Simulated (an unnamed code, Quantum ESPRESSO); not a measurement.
# GaBAs2 (invented, CuAu-ordered zincblende type): band edges in two programs, part 4 of 6

Wanted: the same band-edge quantities of GaBAs2 (invented, CuAu-ordered zincblende type) from two programs at one cell.

Quantum ESPRESSO 7.5 and the unnamed code; DFT PBE, scalar-relativistic, plane waves, SSSP efficiency pseudopotentials (the session's first sound run).

So far. Step 4 (Effective masses, Quantum ESPRESSO): The refined gap is 0.425 eV, within a few meV of the value on the ground-state mesh. Step 6 (Deformation potentials, Quantum ESPRESSO): One per cent more volume, by uniform scaling, moves the gap of 0.42 eV by +16 meV.

**7. Zone-centre phonons and dielectric response, Quantum ESPRESSO**

The response to fields and displacements at Γ gives ε∞, the Born charges and the optical modes.

This step: DFT PBE, scalar-relativistic, plane waves, SSSP efficiency pseudopotentials (Quantum ESPRESSO 7.5).

File ph.in:

```
phonons
&INPUTPH
  prefix = 'x'
  outdir = './tmp'
  fildyn = 'g.dyn'
  tr2_ph = 1.0d-16
  epsil  = .true.
/
0.000000000 0.000000000 0.000000000
```

File scf.in:

```
&CONTROL
  calculation = 'scf'
  prefix      = 'x'
  outdir      = './tmp'
  pseudo_dir  = './pseudo'
  tprnfor     = .true.
  tstress     = .true.
/
&SYSTEM
  ibrav       = 0
  nat         = 4
  ntyp        = 3
  ecutwfc     = 60.0
  ecutrho     = 480.0
  occupations = 'fixed'
  nbnd        = 15
/
&ELECTRONS
  conv_thr         = 1.0d-12
  mixing_beta      = 0.7
  electron_maxstep = 100
/
ATOMIC_SPECIES
 B      10.8100  B.upf
 Ga     69.7230  Ga.upf
 As     74.9216  As.upf
CELL_PARAMETERS angstrom
     3.693808353    0.000000000    0.000000000
     0.000000000    3.693808353    0.000000000
     0.000000000    0.000000000    5.415677181
ATOMIC_POSITIONS crystal
 B      0.000000000   0.000000000   0.000000000
 Ga     0.500000000   0.500000000   0.500000000
 As     0.000000000   0.500000000   0.212161112
 As     0.500000000   0.000000000   0.787838888
K_POINTS automatic
 6 6 6 0 0 0
```

Started as:

```console
OMP_NUM_THREADS=1 mpirun -n 4 ph.x -nk 4 -in ph.in > ph.out
```

What it wrote:

```text
[banner, memory and clock lines left out]
Program PHONON v.7.5

     ./tmp/x.save/

     file Ga.upf: wavefunction(s)  4S renormalized

     IMPORTANT: XC functional enforced from input :
     Exchange-correlation= PBE
                           (   1   4   3   4   0   0   0)
     Any further DFT definition will be discarded
     Please, verify this is what you really want

     G-vector sticks info

     Reading collected, re-writing distributed wavefunctions in ./tmp/

     Number and degeneracy of irreps per q-point
       N         xq(1)         xq(2)         xq(3)   N irreps
       1   0.000000000   0.000000000   0.000000000       8
        1   1   1   1   2   2   2   2

     Calculation of q =    0.0000000   0.0000000   0.0000000

     phonons

     bravais-lattice index     =            0
     lattice parameter (alat)  =       6.9803  a.u.
     unit-cell volume          =     498.6526 (a.u.)^3
     number of atoms/cell      =            4
     number of atomic types    =            3
     kinetic-energy cut-off    =      60.0000  Ry
     charge density cut-off    =     480.0000  Ry
     convergence threshold     =      1.0E-16
     beta                      =       0.7000
     number of iterations used =            4
     Exchange-correlation= PBE
                           (   1   4   3   4   0   0   0)

     celldm(1)=    6.98029  celldm(2)=    0.00000  celldm(3)=    0.00000
     celldm(4)=    0.00000  celldm(5)=    0.00000  celldm(6)=    0.00000

     crystal axes: (cart. coord. in units of alat)
               a(1) = (  1.0000  0.0000  0.0000 )
               a(2) = (  0.0000  1.0000  0.0000 )
               a(3) = (  0.0000  0.0000  1.4662 )

     reciprocal axes: (cart. coord. in units 2 pi/alat)
               b(1) = (  1.0000  0.0000  0.0000 )
               b(2) = (  0.0000  1.0000  0.0000 )
               b(3) = (  0.0000  0.0000  0.6821 )

     Atoms inside the unit cell:

     Cartesian axes

     site n.  atom      mass           positions (alat units)
        1  B      10.8100   tau(    1) = (    0.00000    0.00000    0.00000  )
        2  Ga     69.7230   tau(    2) = (    0.50000    0.50000    0.73308  )
        3  As     74.9216   tau(    3) = (    0.00000    0.50000    0.31106  )
        4  As     74.9216   tau(    4) = (    0.50000    0.00000    1.15509  )

     Computing dynamical matrix for
                    q = (   0.0000000   0.0000000   0.0000000 )

      9 Sym.Ops. (with q -> -q+G )

     G cutoff =  592.4176  (  88587 G-vectors)     FFT grid: ( 50, 50, 72)
     G cutoff =  296.2088  (  31303 G-vectors)  smooth grid: ( 36, 36, 54)
     number of k points=    40
                       cart. coord. in units 2pi/alat
        k(    1) = (   0.0000000   0.0000000   0.0000000), wk =   0.0092593
        k(    2) = (   0.0000000   0.0000000   0.1136764), wk =   0.0185185
        k(    3) = (   0.0000000   0.0000000   0.2273528), wk =   0.0185185
        k(    4) = (   0.0000000   0.0000000  -0.3410292), wk =   0.0092593
        k(    5) = (   0.0000000   0.1666667   0.0000000), wk =   0.0370370
        k(    6) = (   0.0000000   0.1666667   0.1136764), wk =   0.0740741
        k(    7) = (   0.0000000   0.1666667   0.2273528), wk =   0.0740741
        k(    8) = (   0.0000000   0.1666667  -0.3410292), wk =   0.0370370
        k(    9) = (   0.0000000   0.3333333   0.0000000), wk =   0.0370370
        k(   10) = (   0.0000000   0.3333333   0.1136764), wk =   0.0740741
        k(   11) = (   0.0000000   0.3333333   0.2273528), wk =   0.0740741
        k(   12) = (   0.0000000   0.3333333  -0.3410292), wk =   0.0370370
        k(   13) = (   0.0000000  -0.5000000   0.0000000), wk =   0.0185185
        k(   14) = (   0.0000000  -0.5000000   0.1136764), wk =   0.0370370
        k(   15) = (   0.0000000  -0.5000000   0.2273528), wk =   0.0370370
        k(   16) = (   0.0000000  -0.5000000  -0.3410292), wk =   0.0185185
[...]
k(   33) = (   0.3333333  -0.5000000   0.0000000), wk =   0.0370370
        k(   34) = (   0.3333333  -0.5000000   0.1136764), wk =   0.0740741
        k(   35) = (   0.3333333  -0.5000000   0.2273528), wk =   0.0740741
        k(   36) = (   0.3333333  -0.5000000  -0.3410292), wk =   0.0370370
        k(   37) = (  -0.5000000  -0.5000000   0.0000000), wk =   0.0092593
        k(   38) = (  -0.5000000  -0.5000000   0.1136764), wk =   0.0185185
        k(   39) = (  -0.5000000  -0.5000000   0.2273528), wk =   0.0185185
        k(   40) = (  -0.5000000  -0.5000000  -0.3410292), wk =   0.0092593

     PseudoPot. # 1 for B  read from file:
     ./pseudo/B.upf
     Pseudo is Ultrasoft + core correction, Zval =  3.0
     Using radial grid of  781 points,  4 beta functions with:
                l(1) =   0
                l(2) =   0
                l(3) =   1
                l(4) =   1
     Q(r) pseudized with  8 coefficients,  rinner =    1.100   1.100   1.100

     PseudoPot. # 2 for Ga read from file:
     ./pseudo/Ga.upf
     Pseudo is Projector augmented-wave + core cor, Zval = 13.0
     Shape of augmentation charge: PSQ
     Using radial grid of 1205 points,  6 beta functions with:
                l(1) =   0
                l(2) =   0
                l(3) =   1
                l(4) =   1
                l(5) =   2
                l(6) =   2
     Q(r) pseudized with 0 coefficients

     PseudoPot. # 3 for As read from file:
     ./pseudo/As.upf
     Pseudo is Ultrasoft + core correction, Zval =  5.0
     Using radial grid of 1209 points,  4 beta functions with:
                l(1) =   0
                l(2) =   0
                l(3) =   1
                l(4) =   1
     Q(r) pseudized with 0 coefficients

     Mode symmetry, D_2d (-42m) point group:

     Electric field:
     Dielectric constant
     Born effective charges as d Force / d E

     Atomic displacements:
     There are    8 irreducible representations

     Representation     1      1 modes -  To be done

     Representation     2      1 modes -  To be done

     Representation     3      1 modes -  To be done

     Representation     4      1 modes -  To be done

     Representation     5      2 modes -  To be done

     Representation     6      2 modes -  To be done

     Representation     7      2 modes -  To be done

     Representation     8      2 modes -  To be done

     Alpha used in Ewald sum =   2.8000

     Electric Fields Calculation

      thresh= 1.000E-02 alpha_mix =  0.700 |ddv_scf|^2 =  7.767E-08

      thresh= 2.787E-05 alpha_mix =  0.700 |ddv_scf|^2 =  8.602E-09

      thresh= 9.275E-06 alpha_mix =  0.700 |ddv_scf|^2 =  2.207E-09

      thresh= 4.698E-06 alpha_mix =  0.700 |ddv_scf|^2 =  2.903E-10

      thresh= 1.704E-06 alpha_mix =  0.700 |ddv_scf|^2 =  5.170E-12

[...]
Ez  (        0.00000        0.00000        2.00267 )
           atom    3  As    Mean Z*:       -1.49968
      Ex  (       -1.04007        0.00000        0.00000 )
      Ey  (        0.00000       -2.27852        0.00000 )
      Ez  (        0.00000        0.00000       -1.18045 )
           atom    4  As    Mean Z*:       -1.49968
      Ex  (       -2.27852        0.00000        0.00000 )
      Ey  (        0.00000       -1.04007        0.00000 )
      Ez  (        0.00000        0.00000       -1.18045 )

          Effective charges Sum: Mean:       -0.46912
             -0.66440        0.00000        0.00000
              0.00000       -0.66440        0.00000
              0.00000        0.00000       -0.07856

          Effective charges (d Force / dE) in cartesian axis with asr applied:
           atom    1  B     Mean Z*:        0.79419
      E*x (        1.04163       -0.00000        0.00000 )
      E*y (       -0.00000        1.04163        0.00000 )
      E*z (        0.00000        0.00000        0.29931 )
           atom    2  Ga    Mean Z*:        1.97062
      E*x (        1.94477       -0.00000        0.00000 )
      E*y (       -0.00000        1.94477        0.00000 )
      E*z (        0.00000        0.00000        2.02231 )
           atom    3  As    Mean Z*:       -1.38240
      E*x (       -0.87398       -0.00000        0.00000 )
      E*y (        0.00000       -2.11243        0.00000 )
      E*z (        0.00000        0.00000       -1.16081 )
           atom    4  As    Mean Z*:       -1.38240
      E*x (       -2.11243        0.00000        0.00000 )
      E*y (       -0.00000       -0.87398        0.00000 )
      E*z (        0.00000        0.00000       -1.16081 )

     Representation #   1 mode #   1

     Self-consistent Calculation

      thresh= 1.000E-02 alpha_mix =  0.700 |ddv_scf|^2 =  3.244E-06

      thresh= 1.801E-04 alpha_mix =  0.700 |ddv_scf|^2 =  6.205E-06

      thresh= 2.491E-04 alpha_mix =  0.700 |ddv_scf|^2 =  5.456E-09

      thresh= 7.387E-06 alpha_mix =  0.700 |ddv_scf|^2 =  3.768E-10

[...]
End of self-consistent calculation

     Convergence has been achieved

     Representation #   2 mode #   2

     Self-consistent Calculation

[...]
End of self-consistent calculation

     Convergence has been achieved

     Representation #   3 mode #   3

     Self-consistent Calculation

[...]
End of self-consistent calculation

     Convergence has been achieved

     Representation #   4 mode #   4

     Self-consistent Calculation

[...]
End of self-consistent calculation

     Convergence has been achieved

     Representation #   5 modes #   5   6

     Self-consistent Calculation

[...]
End of self-consistent calculation

     Convergence has been achieved

     Representation #   6 modes #   7   8

     Self-consistent Calculation

[...]
End of self-consistent calculation

     Convergence has been achieved

     Representation #   7 modes #   9  10

     Self-consistent Calculation

[...]
thresh= 2.023E-09 alpha_mix =  0.700 |ddv_scf|^2 =  1.013E-17

     End of self-consistent calculation

     Convergence has been achieved

     Representation #   8 modes #  11  12

     Self-consistent Calculation

      thresh= 1.000E-02 alpha_mix =  0.700 |ddv_scf|^2 =  2.485E-08

      thresh= 1.576E-05 alpha_mix =  0.700 |ddv_scf|^2 =  3.050E-09

      thresh= 5.522E-06 alpha_mix =  0.700 |ddv_scf|^2 =  8.936E-11

      thresh= 9.453E-07 alpha_mix =  0.700 |ddv_scf|^2 =  1.519E-12

      thresh= 1.232E-07 alpha_mix =  0.700 |ddv_scf|^2 =  6.512E-15

      thresh= 8.070E-09 alpha_mix =  0.700 |ddv_scf|^2 =  2.419E-16

      thresh= 1.555E-09 alpha_mix =  0.700 |ddv_scf|^2 =  4.569E-18

     End of self-consistent calculation

     Convergence has been achieved

     Number of q in the star =    1
     List of q in the star:
          1   0.000000000   0.000000000   0.000000000

          Dielectric constant in cartesian axis

          (      18.128344330      -0.000000000       0.000000000 )
          (       0.000000000      18.128344330       0.000000000 )
          (       0.000000000       0.000000000      14.007829126 )

          Effective charges (d Force / dE) in cartesian axis without acoustic sum rule applied (asr)

           atom    1  B     Mean Z*:        0.67691
      Ex  (        0.87553        0.00000        0.00000 )
      Ey  (        0.00000        0.87553        0.00000 )
      Ez  (        0.00000        0.00000        0.27967 )
           atom    2  Ga    Mean Z*:        1.85334
      Ex  (        1.77868        0.00000        0.00000 )
      Ey  (        0.00000        1.77868        0.00000 )
      Ez  (        0.00000        0.00000        2.00267 )
           atom    3  As    Mean Z*:       -1.49968
      Ex  (       -1.04007        0.00000        0.00000 )
      Ey  (        0.00000       -2.27852        0.00000 )
      Ez  (        0.00000        0.00000       -1.18045 )
           atom    4  As    Mean Z*:       -1.49968
      Ex  (       -2.27852        0.00000        0.00000 )
      Ey  (        0.00000       -1.04007        0.00000 )
      Ez  (        0.00000        0.00000       -1.18045 )

          Effective charges Sum: Mean:       -0.46912
             -0.66440        0.00000        0.00000
              0.00000       -0.66440        0.00000
              0.00000        0.00000       -0.07856

          Effective charges (d Force / dE) in cartesian axis with asr applied:
           atom    1  B     Mean Z*:        0.79419
      E*x (        1.04163       -0.00000        0.00000 )
      E*y (       -0.00000        1.04163        0.00000 )
      E*z (        0.00000        0.00000        0.29931 )
           atom    2  Ga    Mean Z*:        1.97062
      E*x (        1.94477       -0.00000        0.00000 )
      E*y (       -0.00000        1.94477        0.00000 )
      E*z (        0.00000        0.00000        2.02231 )
           atom    3  As    Mean Z*:       -1.38240
      E*x (       -0.87398       -0.00000        0.00000 )
      E*y (        0.00000       -2.11243        0.00000 )
      E*z (        0.00000        0.00000       -1.16081 )
           atom    4  As    Mean Z*:       -1.38240
      E*x (       -2.11243        0.00000        0.00000 )
      E*y (       -0.00000       -0.87398        0.00000 )
      E*z (        0.00000        0.00000       -1.16081 )

     Diagonalizing the dynamical matrix

     q = (    0.000000000   0.000000000   0.000000000 )

 **************************************************************************
     freq (    1) =       0.101392 [THz] =       3.382078 [cm-1]
     freq (    2) =       0.153066 [THz] =       5.105740 [cm-1]
     freq (    3) =       0.153066 [THz] =       5.105740 [cm-1]
     freq (    4) =       3.242178 [THz] =     108.147430 [cm-1]
     freq (    5) =       3.242178 [THz] =     108.147430 [cm-1]
     freq (    6) =       7.591558 [THz] =     253.227105 [cm-1]
     freq (    7) =       8.263444 [THz] =     275.638810 [cm-1]
     freq (    8) =       8.263444 [THz] =     275.638810 [cm-1]
     freq (    9) =       8.571739 [THz] =     285.922435 [cm-1]
     freq (   10) =      15.069629 [THz] =     502.668707 [cm-1]
     freq (   11) =      15.069629 [THz] =     502.668707 [cm-1]
     freq (   12) =      17.883848 [THz] =     596.540961 [cm-1]
 **************************************************************************

     Mode symmetry, D_2d (-42m) point group:

     freq (   1-   1) =          3.4  [cm-1]   --> B_2  X_3  W_2   I+R
     freq (   2-   3) =          5.1  [cm-1]   --> E    X_5  W_3   I+R
     freq (   4-   5) =        108.1  [cm-1]   --> E    X_5  W_3   I+R
     freq (   6-   6) =        253.2  [cm-1]   --> A_1  X_1  W_1   R
     freq (   7-   8) =        275.6  [cm-1]   --> E    X_5  W_3   I+R
     freq (   9-   9) =        285.9  [cm-1]   --> B_2  X_3  W_2   I+R
     freq (  10-  11) =        502.7  [cm-1]   --> E    X_5  W_3   I+R
     freq (  12-  12) =        596.5  [cm-1]   --> B_2  X_3  W_2   I+R
```

ε∞:

```
18.13  0.00  0.00
 0.00 18.13  0.00
 0.00  0.00 14.01
```

Born charge (rows field, columns displacement), before the sum rule (e), principal values of the symmetric part by kind of site:

```csv
atom,atoms with these values,low,middle,high,mean
B1,1,0.28,0.88,0.88,0.68
Ga2,1,1.78,1.78,2.00,1.85
As3,2,-2.28,-1.18,-1.04,-1.50
```

In full for B1:

```
0.88 0.00 0.00
0.00 0.88 0.00
0.00 0.00 0.28
```

Normalised displacements of the dynamical-matrix file; no sum rule. Modes at Γ, with each element's share of the kinetic energy:

| mode | frequency (cm⁻¹) | symmetry | B % | Ga % | As % |
| --- | --- | --- | --- | --- | --- |
| 1 | 3.4 | B_2 X_3 W_2 I+R | 5 | 30 | 65 |
| 2 | 5.1 | E X_5 W_3 I+R | 5 | 30 | 65 |
| 3 | 5.1 | E X_5 W_3 I+R | 5 | 30 | 65 |
| 4 | 108.1 | E X_5 W_3 I+R | 6 | 25 | 70 |
| 5 | 108.1 | E X_5 W_3 I+R | 6 | 25 | 70 |
| 6 | 253.2 | A_1 X_1 W_1 R | 0 | 0 | 100 |
| 7 | 275.6 | E X_5 W_3 I+R | 1 | 45 | 54 |
| 8 | 275.6 | E X_5 W_3 I+R | 1 | 45 | 54 |
| 9 | 285.9 | B_2 X_3 W_2 I+R | 1 | 70 | 29 |
| 10 | 502.7 | E X_5 W_3 I+R | 88 | 1 | 11 |
| 11 | 502.7 | E X_5 W_3 I+R | 88 | 1 | 11 |
| 12 | 596.5 | B_2 X_3 W_2 I+R | 94 | 0 | 6 |

Displacements in mode 5 (108.1 cm⁻¹), the largest set to 1:
```
B1  -0.78  0.85  0.00
Ga2  0.63 -0.69  0.00
As3  0.44  1.00  0.00
As4 -0.92 -0.49  0.00
```

Displacements in mode 12 (596.5 cm⁻¹), the largest set to 1:
```
B1   0.00  0.00 -1.00
Ga2  0.00  0.00  0.01
As3  0.00  0.00  0.07
As4  0.00  0.00  0.07
```

The sum of the Born charges reaches 0.66 e in its largest component instead of zero, so the field response is not converged.

(Part 4 of 6 ends here.)

[Launcher and loader lines and one remark on files are left out of these logs.]

[Logs are printed without paths, hosts, clocks, repeated set-up lines and the standing remarks that a program may print on its own settings, such as how far it seeks lower states.]

[Hosts, paths, dates, database ids (printed as entryN), source tags and the programs' standing remarks are cut or masked in the printed files.]
